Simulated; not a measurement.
# H-type MoSSe bilayer (3R stacking) in a perpendicular field, part 3 of 3

What dipole does a perpendicular field induce in the H-type MoSSe bilayer (3R stacking), and does the gap follow? A positive field points along +c.

Plane-wave DFT, PBE-D3(BJ), built-in PAW.

So far, gap along the path (eV): step 3 (atoms held, field 0, start network) 0.876; step 5 (field -0.05 V/Å) 0.901; step 6 (field 0.1 V/Å) 0.823; step 7 (field -0.1 V/Å) 0.926; step 8 (field 0.2 V/Å) 0.767.

## 9. Single point, field -0.2 V/Å

Input file input.yaml:

```yaml
crystal:
  lattice:
    - [3.2164178634, 0.0, 0.0]
    - [-1.6082089317, 2.7854995789, 0.0]
    - [0.0, 0.0, 27.401825012]
  atoms:
    - { symbol: Se, position: [0.3333333333, 0.6666666667, 0.3284452768] }
    - { symbol: Mo, position: [0.0, 0.0, 0.3908329215] }
    - { symbol: S, position: [0.3333333333, 0.6666666667, 0.446673309] }
    - { symbol: Se, position: [0.6666666667, 0.3333333333, 0.5533066759] }
    - { symbol: Mo, position: [0.3333333333, 0.6666666667, 0.6156148017] }
    - { symbol: S, position: [0.6666666667, 0.3333333333, 0.6715547232] }
kpoints:
  mp_grid: { grid: [18, 18, 1] }
  band_path:
    path: [[0, 0, 0], [0.5, 0, 0], [0.33333333, 0.33333333, 0], [0, 0, 0]]
    npoints: 16
hamiltonian:
  xc: pbe
  dispersion: d3bj
scf:
  occupations: { method: fermi_dirac, width: 0.02585 }
  convergence: { dr2_threshold: 1.0e-10 }
efield:
  axis: 3
  dipole_correction: true
  ramp_position: 0.9544
  ramp_width: 0.0858
  amplitude: -0.2
output:
  write_potential: true
  write_density: true
  volumetric_format: npy
```

Command:

```bash
> dft run input.yaml --threads 4 --pin off --max-ram 8192MiB --backend cpu --events-out ev --progress --plain --runs-dir out
```

Numbers of over 12 decimals in the logs are rounded to 6 here.

Log:

```text
[...]
Crystal: 6 atoms, lattice volume = 245.502 Å³
Basis set: ecut = 420 eV, 4891 PW (Γ)
Bands: 44, of which v1, the nominal top of the filled ones, is band 36 counted from 1 (35 counted from 0)
Symmetry: 6 space group operations
[...]
k-points: 37 of 324 (time reversal used)
[...]
k-point 0: bands = [... 32 lower, 1.2403, 1.2403, 2.0380, 2.6740, 4.8182, 4.8182, 5.2057, 5.2057, ... 4 higher]
  k-point 1: bands = [... 32 lower, 1.1751, 1.2593, 2.0576, 2.6124, 4.7596, 4.8654, 5.0104, 5.1659, ... 4 higher]
  k-point 2: bands = [... 32 lower, 1.0152, 1.2710, 2.0517, 2.4161, 4.5301, 4.7009, 4.8504, 5.0248, ... 4 higher]
  k-point 36: bands = [... 32 lower, -0.0600, 0.1934, 1.9847, 2.3869, 3.6471, 4.0634, 4.7220, 5.1580, ... 4 higher]
[key lines of the parts left out:]
SCF converged after 16 iterations
Free energy (F): -22661.295145 eV
Fermi energy:    3.139769 eV
Dipole field:    D = -0.126800 V/Å  (p = -0.172033 e·Å, saw-weighted, corrected)
```

It took 22 s on 4 threads of Arm Neoverse V1, shared host; peak memory 0.8 GiB; 85 s of CPU time.

The dipole is -0.172 e·Å, -0.107 e·Å from its value without field, and the gap 0.973 eV.

## 10. Atoms held, field 0.3 V/Å

input.yaml, as its differences from that of step 9:

```diff
@@ -26,5 +26,5 @@
   dipole_correction: true
-  ramp_position: 0.9544
-  ramp_width: 0.0858
-  amplitude: -0.2
+  ramp_position: 0.9518
+  ramp_width: 0.091
+  amplitude: 0.3
 output:
```

Log:

```text
[...]
Crystal: 6 atoms, lattice volume = 245.502 Å³
Basis set: ecut = 420 eV, 4891 PW (Γ)
Bands: 44, of which v1, the nominal top of the filled ones, is band 36 counted from 1 (35 counted from 0)
Symmetry: 6 space group operations
[...]
k-points: 37 of 324 (time reversal used)
[...]
k-point 0: bands = [... 32 lower, 1.4171, 1.4171, 2.0954, 2.7521, 4.6537, 4.6537, 4.9998, 4.9998, ... 4 higher]
  k-point 1: bands = [... 32 lower, 1.3510, 1.3848, 2.1255, 2.6962, 4.5880, 4.7063, 4.8041, 4.9563, ... 4 higher]
  k-point 2: bands = [... 32 lower, 1.1881, 1.3226, 2.1036, 2.5345, 4.3065, 4.5586, 4.6849, 4.9968, ... 4 higher]
  k-point 36: bands = [... 32 lower, -0.0972, 0.3839, 1.7982, 2.5642, 3.4615, 4.2411, 4.5590, 5.1572, ... 4 higher]
[key lines of the parts left out:]
SCF converged after 16 iterations
Free energy (F): -22661.275919 eV
Fermi energy:    3.091747 eV
Dipole field:    D = 0.070260 V/Å  (p = 0.095323 e·Å, saw-weighted, corrected)
```

Run time: 22 s. Hardware: 4 threads; peak memory 0.8 GiB.

The dipole is 0.0953 e·Å, 0.161 e·Å from its value without field, and the gap 0.709 eV.

## 11. Atoms held, field -0.3 V/Å

input.yaml, as its differences from that of step 10:

```diff
@@ -28,3 +28,3 @@
   ramp_width: 0.091
-  amplitude: 0.3
+  amplitude: -0.3
 output:
```

Log:

```text
[...]
Crystal: 6 atoms, lattice volume = 245.502 Å³
Basis set: ecut = 420 eV, 4891 PW (Γ)
Bands: 44, of which v1, the nominal top of the filled ones, is band 36 counted from 1 (35 counted from 0)
Symmetry: 6 space group operations
[...]
k-points: 37 of 324 (time reversal used)
[...]
k-point 0: bands = [... 32 lower, 1.2021, 1.2021, 2.0179, 2.6657, 4.8490, 4.8490, 5.2257, 5.2257, ... 4 higher]
  k-point 1: bands = [... 32 lower, 1.1371, 1.2329, 2.0352, 2.6039, 4.7916, 4.8950, 5.0498, 5.1397, ... 4 higher]
  k-point 2: bands = [... 32 lower, 0.9778, 1.2606, 2.0302, 2.4038, 4.5722, 4.7240, 4.8804, 4.9853, ... 4 higher]
  k-point 36: bands = [... 32 lower, -0.0418, 0.1531, 2.0207, 2.3486, 3.6828, 4.0250, 4.7512, 5.1186, ... 4 higher]
[key lines of the parts left out:]
SCF converged after 17 iterations
Free energy (F): -22661.315018 eV
Fermi energy:    3.149647 eV
Dipole field:    D = -0.166147 V/Å  (p = -0.225416 e·Å, saw-weighted, corrected)
```

It took 23 s on 4 threads; peak memory 0.8 GiB; 89 s of CPU time.

The dipole is -0.225 e·Å, -0.160 e·Å from its value without field, and the gap 1.017 eV.

## 12. Single point, field 0.4 V/Å

input.yaml, as its differences from that of step 11:

```diff
@@ -26,5 +26,5 @@
   dipole_correction: true
-  ramp_position: 0.9518
-  ramp_width: 0.091
-  amplitude: -0.3
+  ramp_position: 0.9179
+  ramp_width: 0.1587
+  amplitude: 0.4
 output:
```

Log:

```text
[...]
Crystal: 6 atoms, lattice volume = 245.502 Å³
Basis set: ecut = 420 eV, 4891 PW (Γ)
Bands: 44, of which v1, the nominal top of the filled ones, is band 36 counted from 1 (35 counted from 0)
Symmetry: 6 space group operations
[...]
k-points: 37 of 324 (time reversal used)
[...]
k-point 0: bands = [... 32 lower, 1.4496, 1.4496, 2.0998, 2.7739, 4.6196, 4.6196, 4.9582, 4.9582, ... 4 higher]
  k-point 1: bands = [... 32 lower, 1.3834, 1.4075, 2.1322, 2.7198, 4.5518, 4.6732, 4.7609, 4.9139, ... 4 higher]
  k-point 2: bands = [... 32 lower, 1.2199, 1.3303, 2.1074, 2.5654, 4.2593, 4.5278, 4.6500, 4.9569, ... 4 higher]
  k-point 36: bands = [... 32 lower, -0.0920, 0.4198, 1.7603, 2.5968, 3.4237, 4.2737, 4.5242, 5.1182, ... 4 higher]
[key lines of the parts left out:]
SCF converged after 16 iterations
Free energy (F): -22661.288133 eV
Fermi energy:    3.083751 eV
Dipole field:    D = 0.109814 V/Å  (p = 0.148987 e·Å, saw-weighted, corrected)
```

It took 23 s on 4 threads; peak memory 0.81 GiB.

The dipole is 0.149 e·Å, 0.214 e·Å from its value without field, and the gap 0.650 eV.

## 13. Single point, field -0.4 V/Å

input.yaml, as its differences from that of step 12:

```diff
@@ -28,3 +28,3 @@
   ramp_width: 0.1587
-  amplitude: 0.4
+  amplitude: -0.4
 output:
```

Log:

```text
[...]
Crystal: 6 atoms, lattice volume = 245.502 Å³
Basis set: ecut = 420 eV, 4891 PW (Γ)
Bands: 44, of which v1, the nominal top of the filled ones, is band 36 counted from 1 (35 counted from 0)
Symmetry: 6 space group operations
[...]
k-points: 37 of 324 (time reversal used)
[...]
k-point 0: bands = [... 32 lower, 1.1628, 1.1628, 1.9947, 2.6597, 4.8785, 4.8785, 5.1818, 5.1818, ... 4 higher]
  k-point 1: bands = [... 32 lower, 1.0980, 1.2070, 2.0097, 2.5978, 4.8222, 4.9233, 5.0836, 5.1003, ... 4 higher]
  k-point 2: bands = [... 32 lower, 0.9720, 1.2522, 2.0041, 2.3955, 4.6131, 4.7430, 4.9083, 4.9431, ... 4 higher]
  k-point 36: bands = [... 32 lower, -0.0214, 0.1120, 2.0558, 2.3092, 3.7178, 3.9854, 4.7786, 5.0781, ... 4 higher]
[key lines of the parts left out:]
SCF converged after 17 iterations
Free energy (F): -22661.340229 eV
Fermi energy:    3.158158 eV
Dipole field:    D = -0.205495 V/Å  (p = -0.278801 e·Å, saw-weighted, corrected)
```

Wall time 22 s (4 threads); peak memory 0.81 GiB; 87 s of CPU time.

The dipole is -0.279 e·Å, -0.214 e·Å from its value without field, and the gap 1.043 eV.

## 14. Response, atoms held

This step: plane-wave DFT, PBE-D3(BJ), built-in PAW; response to a field along the normal, atoms held.

The dipoles give the slope, and the difference of two potentials shows where the field is screened.

Numbers from this step:

```
equivalent conductor thickness p/(ε₀AE) : 10.79 Å
distance between the outer atoms        : 9.402 Å
```

The dipole of the cell by applied field:

```
applied field (V/Å)  dipole of the cell (e·Å)
             -0.400                    -0.279
             -0.300                    -0.225
             -0.200                    -0.172
             -0.100                    -0.119
             -0.050                   -0.0919
              0.000                   -0.0652
              0.050                   -0.0385
              0.100                   -0.0118
              0.200                    0.0417
              0.300                    0.0953
              0.400                     0.149
```

Local field over the applied field, running mean. From the potentials at -0.05 and 0.05 V/Å; running mean over 2.8 Å. Table of local field over applied field by z:

```
z (Å)  local field over applied field
  4.5                           0.998
  5.0                           0.994
  5.5                           0.982
  6.0                           0.952
  6.5                           0.883
  7.0                           0.763
  7.5                           0.610
  8.0                           0.447
  8.5                           0.286
  9.0                           0.157
  9.5                          0.0787
 10.0                          0.0436
 10.5                          0.0316
 11.0                          0.0399
 11.5                          0.0639
 12.0                           0.103
 12.5                           0.158
 13.0                           0.201
 13.5                           0.218
 14.0                           0.212
 14.5                           0.179
 15.0                           0.126
 15.5                          0.0760
 16.0                          0.0470
 16.5                          0.0339
 17.0                          0.0382
 17.5                          0.0633
 18.0                           0.117
 18.5                           0.221
 19.0                           0.366
 19.5                           0.529
 20.0                           0.688
 20.5                           0.828
 21.0                           0.925
 21.5                           0.971
 22.0                           0.990
 22.5                           0.997
 23.0                           0.999
```

Electrons, planar mean, per unit field. The induced electron density by z:

```
z (Å)  induced electron density (e/Å³ per V/Å)
    5                                   2.2e-5
    6                                   1.9e-4
    7                                  0.00128
    8                                  0.00355
    9                                   8.4e-4
   10                                  -7.3e-4
   11                                   2.4e-4
   12                                  -6.9e-4
   13                                 -0.00177
   14                                  0.00143
   15                                   7.4e-4
   16                                  -4.1e-4
   17                                   2.3e-4
   18                                  -6.7e-4
   19                                 -0.00261
   20                                 -0.00197
   21                                  -3.0e-4
   22                                  -3.5e-5
   23                                  -3.6e-6
```

The smaller of the gaps on the path and on the k-mesh, counted as 0 under 0.03 eV. Gap against applied field:

```
applied field (V/Å)  gap (eV)
             -0.400      1.04
             -0.300      1.02
             -0.200     0.973
             -0.100     0.926
             -0.050     0.901
              0.000     0.876
              0.050     0.850
              0.100     0.823
              0.200     0.767
              0.300     0.709
              0.400     0.650
```

By hand: between -0.05 and 0.05 V/Å the dipole changes by 0.05344 e·Å, a slope of 0.5344 e·Å²/V. A perfect conductor of thickness t has p = ε₀AEt, so t = 180.95 × 0.5344 / 8.959 = 10.79 Å (e/ε₀ = 180.95 V·Å, A in Å²).

The induced dipole is that of a conductor 10.79 Å thick.

## 15. Results

```
gap without field                          : 0.876 eV
ionisation energy, upper face              : 5.77 eV
electron affinity, upper face              : 4.89 eV
step between the vacuum levels             : 1.32 eV
equivalent conductor thickness, atoms held : 10.8 Å
```

The induced dipole equals that of a perfect conductor 10.79 Å thick, while the outer atoms lie 9.40 Å apart; an out-of-plane ε follows only once a thickness t is chosen, by 1 − 1/ε = 10.79 Å / t. The two faces differ: the vacuum level above lies 1.32 eV higher than the one below. The gap goes from 0.88 eV to 1.04 eV at -0.4 V/Å. With the field reversed the gap is 0.65 eV at 0.4 V/Å. Semilocal functionals give gaps that are too small, and excitons are not included. Spin-orbit coupling is left out, which matters for the bands of elements this heavy.

[Logs are printed without paths, hosts, clocks, repeated set-up lines and the standing remarks that a program may print on its own settings, such as how far it seeks lower states.]

[Hosts, paths, dates, database ids (printed as entryN), source tags and the programs' standing remarks are cut or masked in the printed files.]

[Maps of the electrostatic potential energy from the program leave out the sawtooth potential of an applied field or a dipole correction, so their vacuum need not be flat; planar profiles and work functions include it.]
